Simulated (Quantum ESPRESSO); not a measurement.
# Carriers in NaMgI3 (invented, perovskite type)

Aim: where do the bands of NaMgI3 (invented, perovskite type) have their extrema, how heavy are electrons and holes, and what Seebeck coefficient follows?

Main program and level: Quantum ESPRESSO 7.5; DFT PBE, scalar-relativistic, plane waves, GBRV ultrasoft pseudopotentials.

This is a report of a sequence of runs, with most program output left out.

## Step 1: The structure

Symmetry: Pm-3m, No. 221, cubic system. The conventional cell has a = 5.840 Å, b = 5.840 Å, c = 5.840 Å, α = 90.00°, β = 90.00°, γ = 90.00°. Nearest to Na lie 12 I at 4.13 Å. Nearest to Mg lie 6 I at 2.92 Å. I has 2 Mg at 2.92 Å nearest. Farther neighbours and most contacts between anions are not listed.

## Step 2: A first look on a coarse mesh

A coarse mesh with broad smearing shows cheaply whether there is a gap and how far the cell is from rest. The later settings follow from it.

probe.in

```
&control
   calculation = 'scf'
   prefix = 'x'
   outdir = './tmp'
   pseudo_dir = './pseudo'
   tprnfor = .true.
   tstress = .true.
   verbosity = 'high'
/
&system
   ibrav = 0
   nat = 5
   ntyp = 3
   ecutwfc = 45.0
   ecutrho = 270.0
   occupations = 'smearing'
   smearing = 'gaussian'
   degauss = 0.01
/
&electrons
   conv_thr = 1.0d-07
   mixing_beta = 0.7
   electron_maxstep = 100
/
ATOMIC_SPECIES
 Na     22.9898  Na.upf
 Mg     24.3050  Mg.upf
 I     126.9045  I.upf
CELL_PARAMETERS angstrom
     5.840000000    0.000000000    0.000000000
     0.000000000    5.840000000    0.000000000
     0.000000000    0.000000000    5.840000000
ATOMIC_POSITIONS crystal
 Na     0.000000000   0.000000000   0.000000000
 Mg     0.500000000   0.500000000   0.500000000
 I      0.500000000   0.500000000   0.000000000
 I      0.500000000   0.000000000   0.500000000
 I      0.000000000   0.500000000   0.500000000
K_POINTS automatic
 4 4 4 0 0 0
```

Launch:

```bash
$ OMP_NUM_THREADS=1 mpirun -n 4 pw.x -nk 4 -in probe.in > probe.out
```

Elapsed: 16 s, on 4 MPI ranks of Intel Xeon Platinum 8488C (Sapphire Rapids), shared host; peak memory 0.19 GiB; 62 s of CPU time.

This step gave:

```yaml
free_energy: -5686.7677 eV
energy_per_atom: -1137.3535 eV
volume_per_atom: 39.84 Å³
pressure: -0.238 GPa
gap_on_the_ground_state_mesh: 1.163 eV
```

The cell starts near rest (-0.2 GPa), and the mesh shows a gap of 1.16 eV.

## Step 3: Relaxing the structure

Band edges move by tens of meV for each per cent of volume, so cell and ions are relaxed before anything is read from the bands.

relax.in, as its differences from probe.in of step 2:

```diff
@@ -1,3 +1,3 @@
 &control
-   calculation = 'scf'
+   calculation = 'vc-relax'
    prefix = 'x'
@@ -7,3 +7,5 @@
    tstress = .true.
-   verbosity = 'high'
+   forc_conv_thr = 2.0d-05
+   etot_conv_thr = 1.0d-07
+   nstep = 40
 /
@@ -15,10 +17,14 @@
    ecutrho = 270.0
-   occupations = 'smearing'
-   smearing = 'gaussian'
-   degauss = 0.01
+   occupations = 'fixed'
+   nbnd = 22
 /
 &electrons
-   conv_thr = 1.0d-07
+   conv_thr = 1.0d-11
    mixing_beta = 0.7
    electron_maxstep = 100
+/
+&ions
+/
+&cell
+   press_conv_thr = 0.1
 /
```

Launch:

```bash
$ OMP_NUM_THREADS=1 mpirun -n 4 pw.x -nk 4 -in relax.in > relax.out
```

Wall time 2.1 min (4 MPI ranks); peak memory 0.22 GiB; 8.3 min of CPU time.

The steps of the relaxation:

```
step  energy less that of the first step (eV)  largest force (eV/Å)  volume (Å³)
   1                                   0.0000                0.0000       199.18
   2                                  -0.0003                0.0000       198.93
   3                                  -0.0008                0.0000       198.57
   4                                  -0.0013                0.0000       198.03
   5                                  -0.0018                0.0000       197.21
   6                                  -0.0019                0.0000       196.65
   7                                  -0.0019                0.0000       196.65
   8                                  -0.0017                0.0000       196.65
```

```
conventional cell, symmetrised  before  after  change
                         a (Å)   5.840  5.815  -0.4 %
                         b (Å)   5.840  5.815  -0.4 %
                         c (Å)   5.840  5.815  -0.4 %
              volume (Å³/atom)   39.84  39.33  -1.3 %
```

The relaxed structure:

```cif
data_structure
_symmetry_space_group_name_H-M 'P 1'
_symmetry_Int_Tables_number 1
_cell_length_a 5.8152
_cell_length_b 5.8152
_cell_length_c 5.8152
_cell_angle_alpha 90.000
_cell_angle_beta 90.000
_cell_angle_gamma 90.000
_cell_volume 196.65
loop_
_atom_site_label
_atom_site_type_symbol
_atom_site_fract_x
_atom_site_fract_y
_atom_site_fract_z
_atom_site_occupancy
Na1 Na 0.00000 0.00000 0.00000 1
Mg2 Mg 0.50000 0.50000 0.50000 1
I3 I 0.50000 0.50000 0.00000 1
I4 I 0.50000 0.00000 0.50000 1
I5 I 0.00000 0.50000 0.50000 1
```

Numbers from this step:

| Item | Value |
| --- | --- |
| free energy | -5686.7694 eV |
| energy per atom | -1137.3539 eV |
| volume per atom | 39.33 Å³ |
| pressure | 0 GPa |
| gap on the ground-state mesh | 1.179 eV |

The cell shrank by 1.3 % in volume.

## Step 4: Ground state

The self-consistent density of the unstrained cell, on which its band runs build.

scf.in

```
&control
   calculation = 'scf'
   prefix = 'x'
   outdir = './tmp'
   pseudo_dir = './pseudo'
   tprnfor = .true.
   tstress = .true.
/
&system
   ibrav = 0
   nat = 5
   ntyp = 3
   ecutwfc = 45.0
   ecutrho = 270.0
   occupations = 'fixed'
   nbnd = 22
/
&electrons
   conv_thr = 1.0d-12
   mixing_beta = 0.7
   electron_maxstep = 100
/
ATOMIC_SPECIES
 Na     22.9898  Na.upf
 Mg     24.3050  Mg.upf
 I     126.9045  I.upf
CELL_PARAMETERS angstrom
     5.815176115    0.000000000    0.000000000
     0.000000000    5.815176115    0.000000000
     0.000000000    0.000000000    5.815176115
ATOMIC_POSITIONS crystal
 Na     0.000000000   0.000000000   0.000000000
 Mg     0.500000000   0.500000000   0.500000000
 I      0.500000000   0.500000000   0.000000000
 I      0.500000000   0.000000000   0.500000000
 I      0.000000000   0.500000000   0.500000000
K_POINTS automatic
 4 4 4 0 0 0
```

Launch:

```bash
$ OMP_NUM_THREADS=1 mpirun -n 4 pw.x -nk 4 -in scf.in > scf.out
```

Elapsed: 28 s, on 4 MPI ranks; peak memory 0.2 GiB; 1.8 min of CPU time.

At this level the gap is 1.18 eV on the k-mesh of the self-consistent run, which can miss the band edges.

## Step 5: Band mesh and path

Transport needs the bands over the whole zone. They are solved at fixed density on 10×10×10 points, with empty bands.

nscf.in, as its differences from scf.in of step 4:

```diff
@@ -1,3 +1,4 @@
 &control
-   calculation = 'scf'
+  verbosity = 'high'
+   calculation = 'nscf'
    prefix = 'x'
@@ -5,6 +6,5 @@
    pseudo_dir = './pseudo'
-   tprnfor = .true.
-   tstress = .true.
 /
 &system
+  nbnd = 31
    ibrav = 0
@@ -15,5 +15,6 @@
    occupations = 'fixed'
-   nbnd = 22
 /
 &electrons
+  diago_full_acc = .true.
+  diago_thr_init = 1.0d-9
    conv_thr = 1.0d-12
@@ -37,2 +38,2 @@
 K_POINTS automatic
- 4 4 4 0 0 0
+ 10 10 10 0 0 0
```

Launch:

```bash
$ OMP_NUM_THREADS=1 mpirun -n 4 pw.x -nk 4 -in nscf.in > nscf.out
```

Wall time 44 s (4 MPI ranks); peak memory 0.15 GiB; 2.9 min of CPU time.

This step gave:

```
gap on the band mesh : 1.179 eV
```

## Step 6: Bands along a path

The levels are followed along a path through the zone.

A path through the symmetry points, for the eye.

bands.in, as its differences from nscf.in of step 5:

```diff
@@ -2,3 +2,3 @@
   verbosity = 'high'
-   calculation = 'nscf'
+   calculation = 'bands'
    prefix = 'x'
@@ -37,3 +37,12 @@
  I      0.000000000   0.500000000   0.500000000
-K_POINTS automatic
- 10 10 10 0 0 0
+K_POINTS crystal
+ 50
+   0.000000000  0.000000000  0.000000000 1
+   0.000000000  0.062500000  0.000000000 1
+   0.000000000  0.125000000  0.000000000 1
+   0.000000000  0.187500000  0.000000000 1
+   0.000000000  0.250000000  0.000000000 1
+   0.000000000  0.312500000  0.000000000 1
+   0.000000000  0.375000000  0.000000000 1
+   0.000000000  0.437500000  0.000000000 1
+      [... 42 more points cut here ...]
```

Launch:

```bash
$ OMP_NUM_THREADS=1 mpirun -n 4 pw.x -nk 4 -in bands.in > bands.out
```

Wall time 38 s (4 MPI ranks); peak memory 0.15 GiB.

The electronic bands at the labelled points (eV, zero at the Fermi or highest occupied level of the dense run; v1 is the highest filled band, c1 the lowest empty one):

```
    point     v4     v3     v2     v1    c1    c2    c3    c4
        Γ  -0.84  -0.54  -0.54  -0.54  1.18  2.41  5.39  5.39
  halfway  -1.04  -0.95  -0.62  -0.62  2.03  3.15  5.36  5.55
        X  -1.32  -1.06  -0.64  -0.64  3.36  3.77  4.57  5.77
  halfway  -1.30  -0.94  -0.83  -0.41  3.78  3.84  5.21  5.58
        M  -1.28  -1.28  -1.03  -0.01  3.87  5.09  5.12  5.12
  halfway  -1.08  -0.87  -0.83  -0.45  2.56  3.60  5.53  5.70
        Γ  -0.84  -0.54  -0.54  -0.54  1.18  2.41  5.39  5.39
  halfway  -1.60  -0.46  -0.43  -0.43  2.92  3.63  4.84  6.09
        R  -1.01   0.00   0.00   0.00  2.62  4.43  4.43  4.43
  halfway  -1.28  -0.56  -0.43  -0.32  3.42  3.98  5.20  5.36
        X  -1.32  -1.06  -0.64  -0.64  3.36  3.77  4.57  5.77
jump to R  -1.01   0.00   0.00   0.00  2.62  4.43  4.43  4.43
  halfway  -1.02  -0.44  -0.44  -0.01  3.07  4.81  4.81  4.90
        M  -1.28  -1.28  -1.03  -0.01  3.87  5.09  5.12  5.12
```

On this path the gap is indirect, 1.18 eV, with the valence top at R and the conduction bottom at Γ. The least direct gap is 1.72 eV.

## Step 7: Curvature at the band edges

Central differences along 13 directions give the curvature at each extremum. Two step lengths are used, which the caption names.

Changes to bands.in since step 6:

```diff
@@ -38,11 +38,11 @@
 K_POINTS crystal
- 50
+ 159
    0.000000000  0.000000000  0.000000000 1
-   0.000000000  0.062500000  0.000000000 1
-   0.000000000  0.125000000  0.000000000 1
-   0.000000000  0.187500000  0.000000000 1
-   0.000000000  0.250000000  0.000000000 1
-   0.000000000  0.312500000  0.000000000 1
-   0.000000000  0.375000000  0.000000000 1
-   0.000000000  0.437500000  0.000000000 1
-      [... 42 more points cut here ...]
+   0.007404112  0.000000000  0.000000000 1
+   0.000000000  0.007404112  0.000000000 1
+   0.000000000  0.000000000  0.007404112 1
+   0.005235498  0.005235498  0.000000000 1
+   0.005235498 -0.005235498  0.000000000 1
+   0.005235498  0.000000000  0.005235498 1
+   0.005235498  0.000000000 -0.005235498 1
+      [... 151 more points cut here ...]
```

The job ended after 2 min (4 MPI ranks; peak memory 0.15 GiB; 8 min of CPU time).

Numbers from this step:

| Property | Result |
| --- | --- |
| gap | 1.179 eV |
| least direct gap at the extrema | 1.716 eV |

Principal masses from central differences at 0.008 and 0.03 1/Å; none where several bands meet, where no mass tensor could be fitted or where the gap at the point is too small for a parabola; 0.04 and 0.08 1/Å away from Γ, extrapolated to zero step, since the plane-wave count jumps with k. Band extrema:

```
      band  point   k1   k2   k3  valleys in the zone  degeneracy  E - E_VBM (eV)  direct gap there (eV)  m1 (m_e)  m2 (m_e)  m3 (m_e)  DOS mass of one valley (m_e)  conductivity mass (m_e)  non-parabolicity (1/eV)
conduction      Γ    0    0    0                    1           1           1.179                  1.716     0.234     0.234     0.234                         0.234                    0.234                        -
   valence      R  0.5  0.5  0.5                    1           3               0                  2.616         -         -         -                             -                        -                        -
   valence      Γ    0    0    0                    1           3         -0.5365                  1.716         -         -         -                             -                        -                        -
```

Cartesian directions of the cell. Directional masses, by row:

```
      band  point  branch from the edge  offset from the edge (eV)  m along 100 (m_e)  m along 010 (m_e)  m along 001 (m_e)  m along 110 (m_e)  m along 101 (m_e)  m along 011 (m_e)  m along 111 (m_e)
conduction      Γ                     1                          0              0.234              0.234              0.234              0.234              0.234              0.234              0.234
   valence      R                     1                          0               32.1               32.1               32.1               1.74               1.74               1.74               1.32
   valence      R                     2                          0              0.553              0.553              0.553              0.791              0.791              0.791              0.692
   valence      R                     3                          0              0.553              0.553              0.553              0.554              0.554              0.554              0.692
   valence      Γ                     1                          0               1.44               1.44               1.44               7.97               7.97               7.97               3.23
   valence      Γ                     2                          0               1.44               1.44               1.44               1.43               1.43               1.43               3.23
   valence      Γ                     3                          0              0.246              0.246              0.246              0.216              0.216              0.216              0.207
```

Band alignment, in eV, zero at the valence-band maximum:

```
              energy (eV)
conduction Γ         1.18
   valence R         0.00
   valence R         0.00
   valence R         0.00
   valence Γ        -0.54
   valence Γ        -0.54
   valence Γ        -0.54
```

The refined gap is 1.179 eV, within a few meV of the value on the ground-state mesh. The valence top is threefold here, which spin–orbit coupling would split.

[end of part 1 of 2]

[Launcher and loader lines and one remark on files are left out of these logs.]

[Logs are printed without paths, hosts, clocks, repeated set-up lines and the standing remarks that a program may print on its own settings, such as how far it seeks lower states.]

[Hosts, paths, dates, database ids (printed as entryN), source tags and the programs' standing remarks are cut or masked in the printed files.]
